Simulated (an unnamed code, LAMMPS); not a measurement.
# A ladder of settings on amorphous poly(p-phenylene) (as short chains C26H22) at 500 K (144 atoms), part 2 of 3

One fixed geometry of amorphous poly(p-phenylene) (as short chains C26H22) at 500 K (144 atoms) is solved on a ladder of settings. A setting counts as converged where the r.m.s. difference of forces stays under 1 % of the r.m.s. force.

unnamed code; Kohn-Sham DFT, PBE+D3(BJ), PAW (set soft_2), plane waves.

The cell: 78 C and 66 H. The network of contacts between molecules at the start is that of the classical potential that made the cell. The density was typed from a rule of thumb and may lie off the real one at this temperature. The Brillouin zone is sampled at Γ only, in a cell whose shortest periodic width is 12 Å.

So far. Step 4 (Functional RPBE+D3(BJ)): Forces differ from the reference by 62 meV/Å r.m.s., 5.5 % of their size; the pressure by +0.31 GPa and the gap by +0.023 eV.

## 5. R2SCAN+rVV10 (500 eV)

The model changes to r2SCAN+rVV10: the semilocal functional is swapped along with the treatment of dispersion, so the differences belong to both. Besides, the cutoff goes from 420 to 500 eV.

This step: Kohn-Sham DFT, r2SCAN+rVV10, PAW (set soft_2), plane waves (unnamed code).

File input.yaml:

```yaml
crystal:
  lattice:
    - [11.75411, 0.0, 0.0]
    - [0.0, 11.75411, 0.0]
    - [0.0, 0.0, 11.75411]
  atoms:
    [... the 144 atom lines of step 3 ...]
kpoints:
  mp_grid: { grid: [1, 1, 1] }
hamiltonian:
  xc: r2scan
  dispersion: rvv10
scf:
  occupations: { method: fixed }
output:
  forces: true
  stress: true
  populations: true
  dos:
    method: { smearing: { sigma: 0.15 } }
    de: 0.1
    projected: { site_lists: { C: [C], H: [H] } }
  eigenvalues: true
```

On the command line:

```sh
> dft run input.yaml --threads 4 --pin off --max-ram 8192MiB --backend cpu --events-out ev --progress --plain --runs-dir out
```

Numbers of over 12 decimals in the logs are rounded to 6 here.

Output:

```text
[...]
Crystal: 144 atoms, lattice volume = 1623.937 Å³
Basis set: ecut = 500 eV, 41347 PW (Γ), exchange–correlation on 384×384×384 points (64 copies of the dense FFT grid, shifted against one another)
Bands: 333, of which v1, the nominal top of the filled ones, is band 189 counted from 1 (188 counted from 0)
Symmetry: 1 space group operations
[...]
k-points: 1
[... 3 lines on functional and potentials left out ...]
rVV10 density: all electrons in the spheres
[...]
SCF iter   1: F=—  HF=-20658.141931 eV  |F-HF|=—  |Δ(HF+E_count)|=         —  Δρ=6.18e-3  dr2=4.02e-1  dr2_τ=1.67e1  ethr=1.77e-3  ⟨swp⟩=5.0  Hψ=1160  notcnv=0  defer=141
[...]
SCF iter   9: F=—  HF=-20657.450327 eV  |F-HF|=—  |Δ(HF+E_count)|=   1.43e-6  Δρ=1.92e-6  dr2=1.00e-7  dr2_τ=8.36e-9  ethr=3.03e-10  ⟨swp⟩=2.0  Hψ=353  notcnv=0  defer=141
SCF iter  10: F=-20657.450328 eV  HF=-20657.450328 eV  |F-HF|=3.04e-8  |Δ(HF+E_count)|=   2.62e-7  Δρ=7.81e-7  dr2=1.94e-8  dr2_τ=1.54e-9  ethr=2.65e-11  ⟨swp⟩=18.0  Hψ=2753  notcnv=0
SCF 1 converged in 10 iterations: F = -20657.450328 eV  dr2 = 1.94e-8
[...]
SCF converged after 10 iterations
Free energy (F): -20657.450328 eV
[...]
Internal energy: -20657.450328 eV  (E = F + TS)
E sigma→0 (E₀):  -20657.450328 eV
Fermi energy:    -0.181766 eV
[...]
Σ components = -20657.450328   (vs F -20657.450328, Δ=0.00e0)
--- Forces (eV/Å), atoms counted from 1 ---
  atom   1  C     -2.27050381    -3.41408287     1.50626653
  atom   2  C      2.71274780    -0.27788646     0.20774122
  atom   3  C      0.14000664    -0.14194561     1.55901715
  atom   4  C     -1.02979067    -1.31684338     1.10820123
[...]
atom 144  H     -2.91467315     0.54289002     1.41280447
  max |Σ_I F_I| component: 1.19e-4 eV/Å
--- Stress (GPa, compression-positive) ---
        0.290404      -1.439578      -0.175772
       -1.439578       2.970025      -0.063543
       -0.175772      -0.063543       1.782674
  P = ⅓ Tr σ = 1.6810 GPa (16.810 kbar)
--- Band table (eV) ---
[...]
--- Löwdin populations: 144 sites ---
  site symbol       q [e]
     0      C      4.4615
     1      C      3.9343
     2      C      4.1340
[...]
143      H      0.7892
  spilling = 0.012228 (of n_electrons = 378.000000)
```

It took 2.2 min on 4 threads of Arm Neoverse V2, shared host; peak memory 4.9 GiB; 8.8 min of CPU time.

Keys that differ from the reference: hamiltonian.dispersion = "rvv10" and hamiltonian.xc = "r2scan".

Forces differ from the reference by 93 meV/Å r.m.s., 8.3 % of their size; the pressure by -1.5 GPa and the gap by +0.20 eV. It took 2.2 min and 10 cycles; the reference's time can't be set against it, since the two runs asked for unlike analyses.

## 6. Own harder PAW set (820 eV)

The potentials are swapped, which tests an error that a higher cutoff doesn't remove. Both sets freeze the same number of core electrons. Besides, the cutoff goes from 420 to 820 eV.

This step: Kohn-Sham DFT, PBE+D3(BJ), PAW (dft set), plane waves (unnamed code).

input.yaml, the sections that differ from step 5:

```yaml
hamiltonian:
  xc: pbe
  dispersion: d3bj
  pseudopotentials: { kind: paw, source: dft }
output:
  forces: true
  stress: true
  populations: true
  dos:
    method: { smearing: { sigma: 0.1 } }
    de: 0.1
    projected: { site_lists: { C: [C], H: [H] } }
  eigenvalues: true
# crystal, kpoints, scf: as in step 5
```

Output:

```text
[...]
Crystal: 144 atoms, lattice volume = 1623.937 Å³
Basis set: ecut = 820 eV, 86551 PW (Γ), exchange–correlation on 240×240×240 points (8 copies of the dense FFT grid, shifted against one another)
Bands: 333, of which v1, the nominal top of the filled ones, is band 189 counted from 1 (188 counted from 0)
Symmetry: 1 space group operations
[...]
k-points: 1
[...]
SCF iter   1: F=—  HF=-20713.056508 eV  |F-HF|=—  |Δ(HF+E_count)|=         —  Δρ=1.14e-1  dr2=2.23e2  ethr=3.10e-3  ⟨swp⟩=4.0  Hψ=1370  notcnv=0  defer=141
[...]
SCF iter  11: F=—  HF=-20625.344387 eV  |F-HF|=—  |Δ(HF+E_count)|=   3.37e-7  Δρ=2.48e-6  dr2=1.39e-7  ethr=4.45e-10  ⟨swp⟩=2.0  Hψ=342  notcnv=0  defer=141
SCF iter  12: F=-20625.344387 eV  HF=-20625.344387 eV  |F-HF|=2.16e-8  |Δ(HF+E_count)|=   1.08e-7  Δρ=1.25e-6  dr2=4.34e-8  ethr=2.65e-11  ⟨swp⟩=22.0  Hψ=3150  notcnv=0
SCF 1 converged in 12 iterations: F = -20625.344387 eV  dr2 = 4.34e-8
[...]
SCF converged after 12 iterations
Free energy (F): -20625.344387 eV
[...]
Internal energy: -20625.344387 eV  (E = F + TS)
E sigma→0 (E₀):  -20625.344387 eV
Fermi energy:    -0.005800 eV
[...]
Σ components = -20625.344387   (vs F -20625.344387, Δ=0.00e0)
--- Forces (eV/Å), atoms counted from 1 ---
  atom   1  C     -2.34567141    -3.29260369     1.42795182
  atom   2  C      2.79812957    -0.41215195     0.28431898
  atom   3  C      0.10566499    -0.22599744     1.53744244
  atom   4  C     -1.03812624    -1.30202246     1.16379683
[...]
atom 144  H     -3.04238431     0.56758977     1.53758609
  max |Σ_I F_I| component: 3.50e-5 eV/Å
--- Stress (GPa, compression-positive) ---
        1.630008      -1.831552      -0.152184
       -1.831552       4.373284      -0.181679
       -0.152184      -0.181679       3.388424
  P = ⅓ Tr σ = 3.1306 GPa (31.306 kbar)
--- Band table (eV) ---
[...]
--- Löwdin populations: 144 sites ---
  site symbol       q [e]
     0      C      4.4477
     1      C      3.9400
     2      C      4.1267
[...]
143      H      0.7938
  spilling = 0.012271 (of n_electrons = 378.000000)
```

Run time: 54 s. Hardware: 4 threads; peak memory 4.3 GiB.

Keys that differ from the reference: hamiltonian.pseudopotentials.kind = "paw" and hamiltonian.pseudopotentials.source = "dft".

Forces differ from the reference by 3.8 meV/Å r.m.s., 0.34 % of their size; the pressure by -0.025 GPa. It took 54 s and 12 cycles; the reference's time can't be set against it, since the two runs asked for unlike analyses.

## 7. Cutoff 500 eV

The basis is enlarged, to see how much basis error the reference still holds. It goes from 420 to 500 eV.

This step: Kohn-Sham DFT, PBE+D3(BJ), PAW (set soft_2), plane waves (unnamed code).

input.yaml, as its differences from that of step 6:

```diff
@@ -12,3 +12,2 @@
   dispersion: d3bj
-  pseudopotentials: { kind: paw, source: dft }
 scf:
@@ -24 +23,3 @@
   eigenvalues: true
+basis:
+  ecutwfc: "500 eV"
```

Output:

```text
[...]
Crystal: 144 atoms, lattice volume = 1623.937 Å³
Basis set: ecut = 500 eV, 41347 PW (Γ), exchange–correlation on 180×180×180 points (8 copies of the dense FFT grid, shifted against one another)
Bands: 333, of which v1, the nominal top of the filled ones, is band 189 counted from 1 (188 counted from 0)
Symmetry: 1 space group operations
[...]
k-points: 1
[...]
SCF iter   1: F=—  HF=-20625.426876 eV  |F-HF|=—  |Δ(HF+E_count)|=         —  Δρ=3.81e-3  dr2=3.44e-1  ethr=1.77e-3  ⟨swp⟩=5.0  Hψ=1157  notcnv=0  defer=141
[...]
SCF iter   8: F=—  HF=-20625.410076 eV  |F-HF|=—  |Δ(HF+E_count)|=   1.43e-7  Δρ=4.18e-6  dr2=4.24e-7  ethr=8.17e-10  ⟨swp⟩=2.0  Hψ=359  notcnv=0  defer=140
SCF iter   9: F=-20625.410076 eV  HF=-20625.410076 eV  |F-HF|=3.45e-8  |Δ(HF+E_count)|=   4.66e-8  Δρ=1.65e-6  dr2=7.43e-8  ethr=2.65e-11  ⟨swp⟩=17.0  Hψ=2663  notcnv=0
SCF 1 converged in 9 iterations: F = -20625.410076 eV  dr2 = 7.43e-8
[...]
SCF converged after 9 iterations
Free energy (F): -20625.410076 eV
[...]
Internal energy: -20625.410076 eV  (E = F + TS)
E sigma→0 (E₀):  -20625.410076 eV
Fermi energy:    -0.019315 eV
[...]
Σ components = -20625.410076   (vs F -20625.410076, Δ=0.00e0)
--- Forces (eV/Å), atoms counted from 1 ---
  atom   1  C     -2.34511604    -3.29639636     1.43326518
  atom   2  C      2.79592455    -0.41172861     0.28440807
  atom   3  C      0.10689110    -0.22854853     1.53805619
  atom   4  C     -1.04198718    -1.30197483     1.16610139
[...]
atom 144  H     -3.04943507     0.56905280     1.54153345
  max |Σ_I F_I| component: 6.79e-5 eV/Å
--- Stress (GPa, compression-positive) ---
        1.643858      -1.839787      -0.152342
       -1.839788       4.387622      -0.184990
       -0.152343      -0.184991       3.402808
  P = ⅓ Tr σ = 3.1448 GPa (31.448 kbar)
--- Band table (eV) ---
[...]
--- Löwdin populations: 144 sites ---
  site symbol       q [e]
     0      C      4.4661
     1      C      3.9391
     2      C      4.1327
[...]
143      H      0.7874
  spilling = 0.012215 (of n_electrons = 378.000000)
```

The job ended after 23 s (4 threads; peak memory 2.2 GiB; 87 s of CPU time).

Forces differ from the reference by 3.8 meV/Å r.m.s., 0.34 % of their size, within a tolerance of 1 %; the energy by -2.5 meV/atom.

## 8. With scf.mixing.preconditioner = "resta"

Changed here: scf.mixing.preconditioner = "resta".

input.yaml, the sections that differ from step 7:

```yaml
scf:
  occupations: { method: fixed }
  mixing: { preconditioner: resta }
output:
  forces: true
  stress: true
  populations: true
  dos:
    method: { smearing: { sigma: 0.15 } }
    de: 0.1
    projected: { site_lists: { C: [C], H: [H] } }
  eigenvalues: true
# crystal, kpoints, hamiltonian: as in step 7
# basis: removed
```

Output:

```text
[...]
Crystal: 144 atoms, lattice volume = 1623.937 Å³
Basis set: ecut = 420 eV, 31559 PW (Γ), exchange–correlation on 160×160×160 points (8 copies of the dense FFT grid, shifted against one another)
Bands: 333, of which v1, the nominal top of the filled ones, is band 189 counted from 1 (188 counted from 0)
Symmetry: 1 space group operations
[...]
k-points: 1
[...]
SCF iter   1: F=—  HF=-20625.063703 eV  |F-HF|=—  |Δ(HF+E_count)|=         —  Δρ=3.74e-3  dr2=3.40e-1  ethr=1.77e-3  ⟨swp⟩=5.0  Hψ=1157  notcnv=0  defer=141
[...]
SCF iter   8: F=—  HF=-20625.047252 eV  |F-HF|=—  |Δ(HF+E_count)|=   1.71e-7  Δρ=4.13e-6  dr2=4.19e-7  ethr=7.94e-10  ⟨swp⟩=2.0  Hψ=359  notcnv=0  defer=140
SCF iter   9: F=-20625.047252 eV  HF=-20625.047252 eV  |F-HF|=3.20e-8  |Δ(HF+E_count)|=   3.70e-8  Δρ=1.60e-6  dr2=7.00e-8  ethr=2.65e-11  ⟨swp⟩=18.0  Hψ=2595  notcnv=0
SCF 1 converged in 9 iterations: F = -20625.047252 eV  dr2 = 7.00e-8
[...]
SCF converged after 9 iterations
Free energy (F): -20625.047252 eV
[...]
Internal energy: -20625.047252 eV  (E = F + TS)
E sigma→0 (E₀):  -20625.047252 eV
Fermi energy:    -0.019022 eV
[...]
Σ components = -20625.047252   (vs F -20625.047252, Δ=0.00e0)
--- Forces (eV/Å), atoms counted from 1 ---
  atom   1  C     -2.35515868    -3.29550317     1.42912139
  atom   2  C      2.79953677    -0.41323511     0.28667790
  atom   3  C      0.10506448    -0.22439051     1.53238679
  atom   4  C     -1.03617711    -1.30112955     1.16310830
[...]
atom 144  H     -3.05782061     0.57113203     1.54605688
  max |Σ_I F_I| component: 7.16e-5 eV/Å
--- Stress (GPa, compression-positive) ---
        1.654303      -1.840297      -0.153934
       -1.840298       4.395431      -0.185132
       -0.153934      -0.185133       3.416795
  P = ⅓ Tr σ = 3.1555 GPa (31.555 kbar)
--- Band table (eV) ---
[...]
--- Löwdin populations: 144 sites ---
  site symbol       q [e]
     0      C      4.4664
     1      C      3.9391
     2      C      4.1328
[...]
143      H      0.7873
  spilling = 0.012222 (of n_electrons = 378.000000)
```

Elapsed: 18 s, on 4 threads; peak memory 1.7 GiB.

Forces differ from the reference by 0 meV/Å r.m.s., 0 % of their size. The change had no effect here: energy, forces and cycles are those of the reference.

## 9. The ladder side by side

Differences are against the plane-wave reference (Kohn-Sham DFT, PBE+D3(BJ), PAW (set soft_2), plane waves), whose r.m.s. force component is 1.12 eV/Å. Energies are set beside the reference only for runs with its functional, potentials and electron count. The program adds a Pulay correction for the finite basis to its stress, so pressure follows the cutoff otherwise than in a code without one. Times are for 4 threads of Arm Neoverse V2, shared host. The reference's time includes ELF and grids, which some other runs skip.

```tsv
run	Δ force, r.m.s. (meV/Å)	share of r.m.s. force (%)	Δ energy (meV/atom)	Δ pressure (GPa)	Δ gap (eV)	cycles	time	host memory (GiB)
reference	-	-	-	-	-	9	19 s	1.7
functional RPBE+D3(BJ)	61.5	5.48	-	0.305	0.0229	9	18 s	1.7
r2SCAN+rVV10 (500 eV)	92.9	8.28	-	-1.47	0.205	10	2.2 min	4.9
own harder PAW set (820 eV)	3.77	0.336	-	-0.0249	-0.0012	12	54 s	4.3
cutoff 500 eV	3.80	0.338	-2.52	-0.0107	-2.0e-4	9	23 s	2.2
scf.mixing.preconditioner = "resta"	0	0	0	0	0	9	18 s	1.7
```

## 10. The reference in detail

With the settings judged, the reference run is read for its physics.

Neighbours are counted within 1.85 Å (C-C), 1.34 Å (C-H).

Length of the force by element and coordination:

```tsv
element	coordination	atoms	mean length of the force (eV/Å)	spread	least	most
C	all	78	2.16	0.965	0.536	4.48
C	3	72	2.16	0.933	0.536	4.48
C	4	6	2.26	1.28	0.830	4.30
H	all	66	1.13	0.591	0.251	3.47
```

Löwdin charges by element and coordination (they lack the spilled electrons, 0.032 e an atom on average):

```tsv
element	coordination	atoms	mean charge (e)	spread	least	most
C	all	78	-0.102	0.132	-0.484	0.0711
C	3	72	-0.0716	0.0844	-0.158	0.0711
C	4	6	-0.463	0.0162	-0.484	-0.432
H	all	66	0.190	0.0146	0.159	0.222
```

Density of states as counts of states in windows of 1 eV (from the Fermi level), total and the larger projections:

```tsv
from (eV)	to (eV)	total	C p	H s	C s
-18	-17	0.6	0.1	0.0	0.5
-17	-16	19.2	3.1	1.2	14.5
-16	-15	6.4	1.6	0.4	4.3
-15	-14	10.0	2.9	0.7	6.2
-14	-13	30.4	8.4	3.4	18.1
-13	-12	7.2	2.5	0.9	3.7
-12	-11	10.3	3.7	1.6	4.9
-11	-10	15.1	8.1	1.9	4.8
-10	-9	24.8	13.5	3.5	7.3
-9	-8	13.4	8.8	2.3	2.1
-8	-7	10.6	7.4	1.9	1.0
-7	-6	30.3	23.4	4.2	2.3
-6	-5	47.4	33.6	10.6	2.6
-5	-4	35.1	27.4	6.6	0.7
-4	-3	41.4	33.2	7.4	0.5
-3	-2	27.9	21.8	5.7	0.2
-2	-1	29.2	28.3	0.6	0.2
-1	0	18.1	17.4	0.5	0.2
0	1	0.7	0.6	0.0	0.0
1	2	0.0	0.0	0.0	0.0
2	3	1.6	1.5	0.0	0.0
3	4	28.0	25.1	0.8	0.4
4	5	21.6	15.2	2.5	0.9
```

With fixed occupations the program's Fermi level is the highest filled level; weight inside the gap is the broadening of levels at its edges.

The levels nearest the highest filled one (over half full), pooled over k-points and spins:

```tsv
level less the highest filled one (eV)	occupation
-0.612	2
-0.431	2
-0.289	2
-0.216	2
-0.0504	2
0	2
3.00	0
3.18	0
3.22	0
3.52	0
3.58	0
3.61	0
```

ELF in the bc plane at fractional x = 0.302, with atoms of C and H within 0.2 Å of it. It is the smooth field of the valence electrons, not physical close to the nuclei.

Ten even steps from '0' (0.00 × 1e-1) to '9' (9.97 × 1e-1), each cell a mean:
```
788643466520000000000000000000013
653487689972000000000000000000002
774587578872000024530000000000014
786445666410000269995000000000246
663103674101221379997200000000245
553100331015665567985100000000124
342000000026745875663000000000001
000000221014622787653000000000000
000003665214776655431000000110000
332114787423676410000001123331001
566323688633343100000124455565324
447622478631110001100146655687678
536631134310000379720267631365269
656520000000003999963467520157556
123200123210002799866756753457862
100000366422100257766557865862464
510000134455410159996225622785788
510000125787620059996103777544678
000000147756641004784005898510122
013420146667764310010004898400000
258994015786457631000000232000011
579998102675467531000000000001345
657885100256653211000000000002467
666530010012321011000000000001245
```
Columns run along b (11.8 Å), rows up along c (11.8 Å). Atoms in or near the plane, at fractional coordinates: C at (0.08, 0.92), H at (0.11, 0.10), C at (0.92, 0.46), C at (0.89, 0.35), C at (0.78, 0.31), C at (0.03, 0.49), C at (0.41, 0.69), H at (0.51, 0.42), H at (0.56, 0.28), H at (0.55, 0.81).

(Continued in part 3 of 3.)

[Logs are printed without paths, hosts, clocks, repeated set-up lines and the standing remarks that a program may print on its own settings, such as how far it seeks lower states.]

[Hosts, paths, dates, database ids (printed as entryN), source tags and the programs' standing remarks are cut or masked in the printed files.]
